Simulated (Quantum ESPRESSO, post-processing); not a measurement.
# 2H-WTe2, 1 layer: cutoff convergence, part 2 of 2

Aim: how far one choice must go before the vacuum level and the energy of 2H-WTe2, 1 layer stand still, and what it costs.

Quantum ESPRESSO 7.5; plane-wave DFT, PBE, SG15 norm-conserving pseudopotentials.

So far. Step 2 (Ground state: ecutwfc 90 Ry, ecutrho 360 Ry): Inside the slab this potential holds the local part of the pseudopotentials, which can be repulsive at the nuclei; only its value in the vacuum has a meaning of its own. Step 3 (Self-consistent run: ecutwfc 75 Ry, ecutrho 300 Ry): Counted from each run's own zero (the valence top), the vacuum level differs from the first run's by -1 meV.

**4. Ground state: ecutwfc 60 Ry, ecutrho 240 Ry**

Input file c2.in:

```
&control
  prefix = 'c2'
  outdir = './out'
  pseudo_dir = './pseudo'
  calculation = 'scf'
  tprnfor = .true.
/
&system
  ibrav = 0
  nat = 3
  ntyp = 2
  ecutwfc = 60
  ecutrho = 240
  occupations = 'smearing'
  smearing = 'fd'
  degauss = 0.004
  assume_isolated = 'esm'
  esm_bc = 'bc1'
/
&electrons
  conv_thr = 1e-07
  mixing_beta = 0.4
  electron_maxstep = 120
  mixing_mode = 'local-TF'
/
ATOMIC_SPECIES
  Te  127.6000  Te_ONCV_PBE-1.2.upf
  W   183.8400  W_ONCV_PBE-1.2.upf
CELL_PARAMETERS angstrom
  3.55000000000000 0.00000000000000 0.00000000000000
  -1.77500000000000 3.07439018343476 0.00000000000000
  0.00000000000000 0.00000000000000 20.98363184376602
ATOMIC_POSITIONS crystal
  Te  0.333333333333 0.666666666667 -0.094922363141
  W   0.000000000000 0.000000000000 0.000000000000
  Te  0.333333333333 0.666666666667 0.094922363141
K_POINTS automatic
  12 12 1 0 0 0
```

The run is started by

```sh
> OMP_NUM_THREADS=1 mpirun -n 4 pw.x -nk 4 -in c2.in > c2.out
```

What it wrote:

```text
[banner, memory and clock lines left out]
Program PWSCF v.7.5 starts
[...]
Message from routine setup:
[...]
number of electrons       =        60.00
     number of Kohn-Sham states=           36
     kinetic-energy cutoff     =      60.0000  Ry
     charge density cutoff     =     240.0000  Ry
[...]
number of k points=    19  Fermi-Dirac smearing, width (Ry)=  0.0040
[...]
Dense  grid:    97143 G-vectors     FFT dimensions: (  36,  36, 200)
[...]
negative rho (up, down):  3.090E-04 0.000E+00
     Starting wfcs are random
[...]
negative rho (up, down):  9.816E-07 0.000E+00
[...]
estimated scf accuracy    <       0.07769015 Ry
[...]
negative rho (up, down):  2.652E-07 0.000E+00
[...]
estimated scf accuracy    <       0.04261855 Ry
[...]
estimated scf accuracy    <       0.01328859 Ry
[...]
estimated scf accuracy    <       0.00219140 Ry
[...]
estimated scf accuracy    <       0.00068164 Ry
[...]
estimated scf accuracy    <       0.00053040 Ry
[...]
estimated scf accuracy    <       0.00026560 Ry
[...]
estimated scf accuracy    <       0.00044611 Ry
[...]
estimated scf accuracy    <       0.00005765 Ry
[...]
estimated scf accuracy    <       0.00005571 Ry
[...]
estimated scf accuracy    <       0.00003319 Ry
[...]
estimated scf accuracy    <       0.00002082 Ry
[...]
negative rho (up, down):  1.637E-05 0.000E+00
[...]
estimated scf accuracy    <       0.00001173 Ry
[...]
negative rho (up, down):  5.826E-06 0.000E+00
[...]
estimated scf accuracy    <       0.00000060 Ry
[...]
negative rho (up, down):  5.919E-06 0.000E+00
[...]
estimated scf accuracy    <       0.00000119 Ry
[...]
negative rho (up, down):  1.559E-06 0.000E+00
[...]
estimated scf accuracy    <       0.00000130 Ry
[...]
the Fermi energy is    -4.0612 ev
!    total energy              =    -893.51010776 Ry
     estimated scf accuracy    <       0.00000004 Ry
     smearing contrib. (-TS)   =      -0.00000135 Ry
     internal energy E=F+TS    =    -893.51010640 Ry
[...]
one-electron contribution =    3476.03926095 Ry
     hartree contribution      =   -1754.53706739 Ry
     xc contribution           =     -79.42938531 Ry
     ewald contribution        =   -2535.58291466 Ry
     convergence has been achieved in  17 iterations
[...]
Total force =     0.103637     Total SCF correction =     0.000839
[...]
```

It took 2.7 min on 4 MPI ranks of Arm Neoverse V1, shared host; peak memory 0.64 GiB.

This step gave:

* free energy: -12156.8243 eV
* gap by band count: 0.9191 eV

The program's own clock; routines nest. Time by routine:

| routine | wall time (s) | calls |
| --- | --- | --- |
| PWSCF | 164.3 | 1 |
| electrons | 162.2 | 1 |
| c_bands | 141.6 | 18 |
| cegterg | 130 | 95 |
| h_psi | 96.3 | 1183 |
| vloc_psi | 81.41 | 1183 |
| fftw | 81.25 | 37896 |
| mix_rho | 10.32 | 18 |
| sum_band | 8.52 | 18 |
| calbec | 7.48 | 1203 |
| add_vuspsi | 7.33 | 1183 |
| h_psi:calbec | 7.21 | 1183 |
| ffts | 6.3 | 1682 |
| v_of_rho | 1.63 | 18 |

Counted from each run's own zero (the valence top), the vacuum level differs from the first run's by -1 meV.

**5. SCF with pw.x: ecutwfc 51 Ry, ecutrho 204 Ry**

c3.in, as its differences from the input of step 4:

```diff
@@ -1,3 +1,3 @@
 &control
-  prefix = 'c2'
+  prefix = 'c3'
   outdir = './out'
@@ -11,4 +11,4 @@
   ntyp = 2
-  ecutwfc = 60
-  ecutrho = 240
+  ecutwfc = 51
+  ecutrho = 204
   occupations = 'smearing'
```

The run is started by

```sh
> OMP_NUM_THREADS=1 mpirun -n 4 pw.x -nk 4 -in c3.in > c3.out
```

What it wrote:

```text
[banner, memory and clock lines left out]
Program PWSCF v.7.5 starts
[...]
Message from routine setup:
[...]
number of electrons       =        60.00
     number of Kohn-Sham states=           36
     kinetic-energy cutoff     =      51.0000  Ry
     charge density cutoff     =     204.0000  Ry
[...]
number of k points=    19  Fermi-Dirac smearing, width (Ry)=  0.0040
[...]
Dense  grid:    76021 G-vectors     FFT dimensions: (  32,  32, 192)
[...]
negative rho (up, down):  4.770E-04 0.000E+00
     Starting wfcs are random
[...]
negative rho (up, down):  3.579E-06 0.000E+00
[...]
estimated scf accuracy    <       0.07744881 Ry
[...]
estimated scf accuracy    <       0.04517353 Ry
[...]
estimated scf accuracy    <       0.01097855 Ry
[...]
estimated scf accuracy    <       0.00275492 Ry
[...]
estimated scf accuracy    <       0.00040804 Ry
[...]
estimated scf accuracy    <       0.00032462 Ry
[...]
estimated scf accuracy    <       0.00018744 Ry
[...]
estimated scf accuracy    <       0.00007453 Ry
[...]
estimated scf accuracy    <       0.00002316 Ry
[...]
negative rho (up, down):  4.844E-05 0.000E+00
[...]
estimated scf accuracy    <       0.00002808 Ry
[...]
negative rho (up, down):  1.524E-05 0.000E+00
[...]
estimated scf accuracy    <       0.00000101 Ry
[...]
estimated scf accuracy    <       0.00000191 Ry
[...]
estimated scf accuracy    <       0.00000084 Ry
[...]
the Fermi energy is    -4.0601 ev
!    total energy              =    -893.50932909 Ry
     estimated scf accuracy    <       0.00000007 Ry
     smearing contrib. (-TS)   =      -0.00000135 Ry
     internal energy E=F+TS    =    -893.50932774 Ry
[...]
one-electron contribution =    3476.05276856 Ry
     hartree contribution      =   -1754.55006943 Ry
     xc contribution           =     -79.42911221 Ry
     ewald contribution        =   -2535.58291466 Ry
     convergence has been achieved in  14 iterations
[...]
Total force =     0.104742     Total SCF correction =     0.001565
[...]
```

Run time: 1.8 min. Hardware: 4 MPI ranks; peak memory 0.54 GiB; 7 min of CPU time.

Read from the output:

| Property | Result |
| --- | --- |
| free energy | -12156.8137 eV |
| Fermi energy | -4.060 eV |
| valence top, on the run's zero | -4.485 eV |
| conduction bottom, on the run's zero | -3.566 eV |
| gap by band count | 0.9190 eV |
| vacuum line at the lower end of the cell, over the valence top | 4.485 eV |
| vacuum line at the upper end of the cell, over the valence top | 4.485 eV |

The program's own clock; routines nest. Time by routine:

| routine | wall time (s) | calls |
| --- | --- | --- |
| PWSCF | 104.6 | 1 |
| electrons | 103 | 1 |
| c_bands | 90.17 | 15 |
| cegterg | 83.07 | 80 |
| h_psi | 58.56 | 1125 |
| vloc_psi | 48.01 | 1125 |
| fftw | 46.95 | 33508 |
| mix_rho | 6.76 | 15 |
| calbec | 5.32 | 1145 |
| add_vuspsi | 5.19 | 1125 |
| h_psi:calbec | 5.11 | 1125 |
| sum_band | 4.93 | 15 |
| ffts | 4.38 | 1274 |
| cdiaghg | 1.51 | 1110 |

Counted from each run's own zero (the valence top), the vacuum level differs from the first run's by -2 meV.

**6. SCF with pw.x: ecutwfc 42 Ry, ecutrho 168 Ry**

c4.in, as its differences from the input of step 5:

```diff
@@ -1,3 +1,3 @@
 &control
-  prefix = 'c3'
+  prefix = 'c4'
   outdir = './out'
@@ -11,4 +11,4 @@
   ntyp = 2
-  ecutwfc = 51
-  ecutrho = 204
+  ecutwfc = 42
+  ecutrho = 168
   occupations = 'smearing'
```

The run is started by

```sh
> OMP_NUM_THREADS=1 mpirun -n 4 pw.x -nk 4 -in c4.in > c4.out
```

What it wrote:

```text
[banner, memory and clock lines left out]
Program PWSCF v.7.5 starts
[...]
Message from routine setup:
[...]
number of electrons       =        60.00
     number of Kohn-Sham states=           36
     kinetic-energy cutoff     =      42.0000  Ry
     charge density cutoff     =     168.0000  Ry
[...]
number of k points=    19  Fermi-Dirac smearing, width (Ry)=  0.0040
[...]
Dense  grid:    56773 G-vectors     FFT dimensions: (  27,  27, 180)
[...]
negative rho (up, down):  4.985E-04 0.000E+00
     Starting wfcs are random
[...]
negative rho (up, down):  1.426E-05 0.000E+00
[...]
estimated scf accuracy    <       0.07832654 Ry
[...]
estimated scf accuracy    <       0.04637683 Ry
[...]
estimated scf accuracy    <       0.01186453 Ry
[...]
estimated scf accuracy    <       0.00731639 Ry
[...]
estimated scf accuracy    <       0.00050657 Ry
[...]
estimated scf accuracy    <       0.00021397 Ry
[...]
estimated scf accuracy    <       0.00018356 Ry
[...]
estimated scf accuracy    <       0.00010936 Ry
[...]
estimated scf accuracy    <       0.00003588 Ry
[...]
estimated scf accuracy    <       0.00001451 Ry
[...]
negative rho (up, down):  4.601E-05 0.000E+00
[...]
estimated scf accuracy    <       0.00001331 Ry
[...]
estimated scf accuracy    <       0.00000774 Ry
[...]
negative rho (up, down):  1.539E-06 0.000E+00
[...]
estimated scf accuracy    <       0.00000019 Ry
[...]
estimated scf accuracy    <       0.00000033 Ry
[...]
the Fermi energy is    -4.0659 ev
!    total energy              =    -893.49459842 Ry
     estimated scf accuracy    <       0.00000002 Ry
     smearing contrib. (-TS)   =      -0.00000134 Ry
     internal energy E=F+TS    =    -893.49459708 Ry
[...]
one-electron contribution =    3476.11900322 Ry
     hartree contribution      =   -1754.58972937 Ry
     xc contribution           =     -79.44095626 Ry
     ewald contribution        =   -2535.58291466 Ry
     convergence has been achieved in  15 iterations
[...]
Total force =     0.104233     Total SCF correction =     0.000374
[...]
```

The job ended after 87 s (4 MPI ranks; peak memory 0.44 GiB).

Numbers from this step:

* free energy: -12156.6133 eV
* Fermi energy: -4.066 eV
* valence top, on the run's zero: -4.491 eV
* conduction bottom, on the run's zero: -3.572 eV
* gap by band count: 0.9198 eV
* vacuum line at the lower end of the cell, over the valence top: 4.491 eV
* vacuum line at the upper end of the cell, over the valence top: 4.491 eV

The program's own clock; routines nest. Time by routine:

| routine | wall time (s) | calls |
| --- | --- | --- |
| PWSCF | 86.9 | 1 |
| electrons | 85.6 | 1 |
| c_bands | 75.25 | 16 |
| cegterg | 68.64 | 85 |
| h_psi | 50.97 | 1025 |
| fftw | 44.09 | 33510 |
| vloc_psi | 43.4 | 1025 |
| mix_rho | 4.84 | 16 |
| sum_band | 4.66 | 16 |
| calbec | 3.81 | 1045 |
| add_vuspsi | 3.72 | 1025 |
| h_psi:calbec | 3.65 | 1025 |
| ffts | 2.92 | 1454 |
| cdiaghg | 1.4 | 1010 |

Counted from each run's own zero (the valence top), the vacuum level differs from the first run's by +4 meV.

**7. SCF with pw.x: ecutwfc 33 Ry, ecutrho 132 Ry**

c5.in, as its differences from the input of step 6:

```diff
@@ -1,3 +1,3 @@
 &control
-  prefix = 'c4'
+  prefix = 'c5'
   outdir = './out'
@@ -11,4 +11,4 @@
   ntyp = 2
-  ecutwfc = 42
-  ecutrho = 168
+  ecutwfc = 33
+  ecutrho = 132
   occupations = 'smearing'
```

The run is started by

```sh
> OMP_NUM_THREADS=1 mpirun -n 4 pw.x -nk 4 -in c5.in > c5.out
```

What it wrote:

```text
[banner, memory and clock lines left out]
Program PWSCF v.7.5 starts
[...]
Message from routine setup:
[...]
number of electrons       =        60.00
     number of Kohn-Sham states=           36
     kinetic-energy cutoff     =      33.0000  Ry
     charge density cutoff     =     132.0000  Ry
[...]
number of k points=    19  Fermi-Dirac smearing, width (Ry)=  0.0040
[...]
Dense  grid:    39733 G-vectors     FFT dimensions: (  25,  25, 150)
[...]
negative rho (up, down):  2.778E-03 0.000E+00
     Starting wfcs are random
[...]
negative rho (up, down):  9.055E-04 0.000E+00
[...]
estimated scf accuracy    <       0.15874529 Ry
[...]
negative rho (up, down):  1.965E-07 0.000E+00
[...]
estimated scf accuracy    <       0.08418579 Ry
[...]
negative rho (up, down):  2.749E-07 0.000E+00
[...]
estimated scf accuracy    <       0.01787809 Ry
[...]
estimated scf accuracy    <       0.00406507 Ry
[...]
estimated scf accuracy    <       0.00049708 Ry
[...]
estimated scf accuracy    <       0.00020817 Ry
[...]
estimated scf accuracy    <       0.00029477 Ry
[...]
estimated scf accuracy    <       0.00009223 Ry
[...]
estimated scf accuracy    <       0.00005707 Ry
[...]
estimated scf accuracy    <       0.00000711 Ry
[...]
estimated scf accuracy    <       0.00000316 Ry
[...]
estimated scf accuracy    <       0.00000616 Ry
[...]
estimated scf accuracy    <       0.00000130 Ry
[...]
estimated scf accuracy    <       0.00000184 Ry
[...]
the Fermi energy is    -4.1199 ev
!    total energy              =    -892.86938178 Ry
     estimated scf accuracy    <       0.00000002 Ry
     smearing contrib. (-TS)   =      -0.00000144 Ry
     internal energy E=F+TS    =    -892.86938034 Ry
[...]
one-electron contribution =    3478.03131090 Ry
     hartree contribution      =   -1755.88186303 Ry
     xc contribution           =     -79.43591354 Ry
     ewald contribution        =   -2535.58291466 Ry
     convergence has been achieved in  15 iterations
[...]
Total force =     0.104790     Total SCF correction =     0.000358
[...]
```

The job ended after 46 s (4 MPI ranks; peak memory 0.35 GiB; 3.1 min of CPU time).

This step gave:

* free energy: -12148.1068 eV
* Fermi energy: -4.120 eV
* valence top, on the run's zero: -4.544 eV
* conduction bottom, on the run's zero: -3.628 eV
* gap by band count: 0.9160 eV
* vacuum line at the lower end of the cell, over the valence top: 4.544 eV
* vacuum line at the upper end of the cell, over the valence top: 4.544 eV

The program's own clock; routines nest. Time by routine:

| routine | wall time (s) | calls |
| --- | --- | --- |
| PWSCF | 45.93 | 1 |
| electrons | 45.11 | 1 |
| c_bands | 39.56 | 16 |
| cegterg | 35.76 | 85 |
| h_psi | 24.42 | 904 |
| vloc_psi | 19.57 | 904 |
| fftw | 19.35 | 30330 |
| mix_rho | 2.68 | 16 |
| calbec | 2.45 | 924 |
| add_vuspsi | 2.37 | 904 |
| h_psi:calbec | 2.34 | 904 |
| sum_band | 2.31 | 16 |
| ffts | 1.49 | 1262 |
| cdiaghg | 1.22 | 889 |

Counted from each run's own zero (the valence top), the vacuum level differs from the first run's by +57 meV.

**8. Ground state: ecutwfc 27 Ry, ecutrho 108 Ry**

c6.in, as its differences from the input of step 7:

```diff
@@ -1,3 +1,3 @@
 &control
-  prefix = 'c5'
+  prefix = 'c6'
   outdir = './out'
@@ -11,4 +11,4 @@
   ntyp = 2
-  ecutwfc = 33
-  ecutrho = 132
+  ecutwfc = 27
+  ecutrho = 108
   occupations = 'smearing'
```

The run is started by

```sh
> OMP_NUM_THREADS=1 mpirun -n 4 pw.x -nk 4 -in c6.in > c6.out
```

What it wrote:

```text
[banner, memory and clock lines left out]
Program PWSCF v.7.5 starts
[...]
Message from routine setup:
[...]
number of electrons       =        60.00
     number of Kohn-Sham states=           36
     kinetic-energy cutoff     =      27.0000  Ry
     charge density cutoff     =     108.0000  Ry
[...]
number of k points=    19  Fermi-Dirac smearing, width (Ry)=  0.0040
[...]
Dense  grid:    29171 G-vectors     FFT dimensions: (  24,  24, 135)
[...]
negative rho (up, down):  2.159E-02 0.000E+00
     Starting wfcs are random
[...]
negative rho (up, down):  1.203E-02 0.000E+00
[...]
estimated scf accuracy    <       0.97729283 Ry
[...]
negative rho (up, down):  2.446E-03 0.000E+00
[...]
estimated scf accuracy    <       0.44032971 Ry
[...]
negative rho (up, down):  1.111E-03 0.000E+00
[...]
estimated scf accuracy    <       0.07841763 Ry
[...]
negative rho (up, down):  1.109E-04 0.000E+00
[...]
estimated scf accuracy    <       0.01814263 Ry
[...]
estimated scf accuracy    <       0.00260611 Ry
[...]
estimated scf accuracy    <       0.00071440 Ry
[...]
estimated scf accuracy    <       0.00072948 Ry
[...]
estimated scf accuracy    <       0.00010620 Ry
[...]
estimated scf accuracy    <       0.00005316 Ry
[...]
estimated scf accuracy    <       0.00004776 Ry
[...]
estimated scf accuracy    <       0.00006144 Ry
[...]
estimated scf accuracy    <       0.00002034 Ry
[...]
estimated scf accuracy    <       0.00001767 Ry
[...]
estimated scf accuracy    <       0.00003056 Ry
[...]
estimated scf accuracy    <       0.00006408 Ry
[...]
estimated scf accuracy    <       0.00004566 Ry
[...]
estimated scf accuracy    <       0.00001126 Ry
[...]
negative rho (up, down):  2.204E-07 0.000E+00
[...]
estimated scf accuracy    <       0.00001417 Ry
[...]
estimated scf accuracy    <       0.00007333 Ry
[...]
estimated scf accuracy    <       0.00006919 Ry
[...]
estimated scf accuracy    <       0.00000343 Ry
[...]
estimated scf accuracy    <       0.00001574 Ry
[...]
estimated scf accuracy    <       0.00000214 Ry
[...]
estimated scf accuracy    <       0.00000084 Ry
[...]
estimated scf accuracy    <       0.00000057 Ry
[...]
the Fermi energy is    -4.4018 ev
!    total energy              =    -889.03798934 Ry
     estimated scf accuracy    <       0.00000007 Ry
     smearing contrib. (-TS)   =      -0.00000230 Ry
     internal energy E=F+TS    =    -889.03798703 Ry
[...]
one-electron contribution =    3486.65884281 Ry
     hartree contribution      =   -1761.06499608 Ry
     xc contribution           =     -79.04891910 Ry
     ewald contribution        =   -2535.58291467 Ry
     convergence has been achieved in  26 iterations
[...]
Total force =     0.139320     Total SCF correction =     0.001374
[...]
```

Wall time 51 s (4 MPI ranks); peak memory 0.31 GiB.

Numbers from this step:

| Item | Value |
| --- | --- |
| free energy | -12095.9781 eV |
| Fermi energy | -4.402 eV |
| valence top, on the run's zero | -4.818 eV |
| conduction bottom, on the run's zero | -3.928 eV |
| gap by band count | 0.8900 eV |
| vacuum line at the lower end of the cell, over the valence top | 4.818 eV |
| vacuum line at the upper end of the cell, over the valence top | 4.818 eV |

The program's own clock; routines nest. Time by routine:

| routine | wall time (s) | calls |
| --- | --- | --- |
| PWSCF | 50.78 | 1 |
| electrons | 50.08 | 1 |
| c_bands | 41.6 | 26 |
| cegterg | 38.2 | 135 |
| h_psi | 28.28 | 1031 |
| fftw | 24.83 | 38784 |
| vloc_psi | 23.87 | 1031 |
| mix_rho | 4.06 | 26 |
| sum_band | 3.57 | 26 |
| ffts | 2.55 | 2133 |
| calbec | 2.23 | 1051 |
| h_psi:calbec | 2.15 | 1031 |
| add_vuspsi | 2.15 | 1031 |
| cdiaghg | 1.35 | 1021 |

Counted from each run's own zero (the valence top), the vacuum level differs from the first run's by +330 meV.

**9. The series side by side**

All levels:

| level | vacuum level over the valence top (eV) | its change from the first (meV) | energy from the first (meV an atom) | SCF iterations | wall time (s) | peak memory (GiB) | CPU time (s) |
| --- | --- | --- | --- | --- | --- | --- | --- |
| ecutwfc 90 Ry, ecutrho 360 Ry | 4.487 | 0 | 0 | 18 | 413.6 | 1.07 | 1654 |
| ecutwfc 75 Ry, ecutrho 300 Ry | 4.486 | -1 | 0.02367 | 19 | 267.9 | 0.84 | 1071 |
| ecutwfc 60 Ry, ecutrho 240 Ry | 4.486 | -1 | 0.1215 | 17 | 164.8 | 0.64 | 658.9 |
| ecutwfc 51 Ry, ecutrho 204 Ry | 4.485 | -2.015 | 3.653 | 14 | 105.2 | 0.54 | 420.2 |
| ecutwfc 42 Ry, ecutrho 168 Ry | 4.491 | 4.134 | 70.46 | 15 | 87.43 | 0.44 | 349.4 |
| ecutwfc 33 Ry, ecutrho 132 Ry | 4.544 | 56.58 | 2906 | 15 | 46.47 | 0.35 | 185.6 |
| ecutwfc 27 Ry, ecutrho 108 Ry | 4.818 | 330.5 | 20282 | 26 | 51.32 | 0.31 | 204.9 |

**10. Summary of results**

```
vacuum level over the valence top, ecutwfc 90 Ry, ecutrho 360 Ry                                                   : 4.487 eV
cheapest step of the main series that, with all steps before it, keeps the vacuum level within 20 meV of the first : ecutwfc 42 Ry, ecutrho 168 Ry: +4 meV, 5.8 min of CPU time against 28 min
setting with the largest shift of the level                                                                        : ecutwfc 27 Ry, ecutrho 108 Ry: +330 meV
```

What this shows: The cheapest step of the main series that, with all steps before it, keeps the vacuum level within 20 meV of the first is ecutwfc 42 Ry, ecutrho 168 Ry: +4 meV, 5.8 min of CPU time against 28 min. Over the series the energy moves by up to 20282 meV an atom and the vacuum level by up to 330 meV. The times come from a shared host and are rough. Peak memory is sampled during the run and can miss the peak. The geometry is as built, not relaxed.

[Logs are printed without paths, hosts, clocks, repeated set-up lines and the standing remarks that a program may print on its own settings, such as how far it seeks lower states.]

[Hosts, paths, dates, database ids (printed as entryN), source tags and the programs' standing remarks are cut or masked in the printed files.]

[Maps of the electrostatic potential energy from the unnamed code leave out the sawtooth potential of an applied field or a dipole correction, so their vacuum need not be flat; planar profiles and work functions include it.]
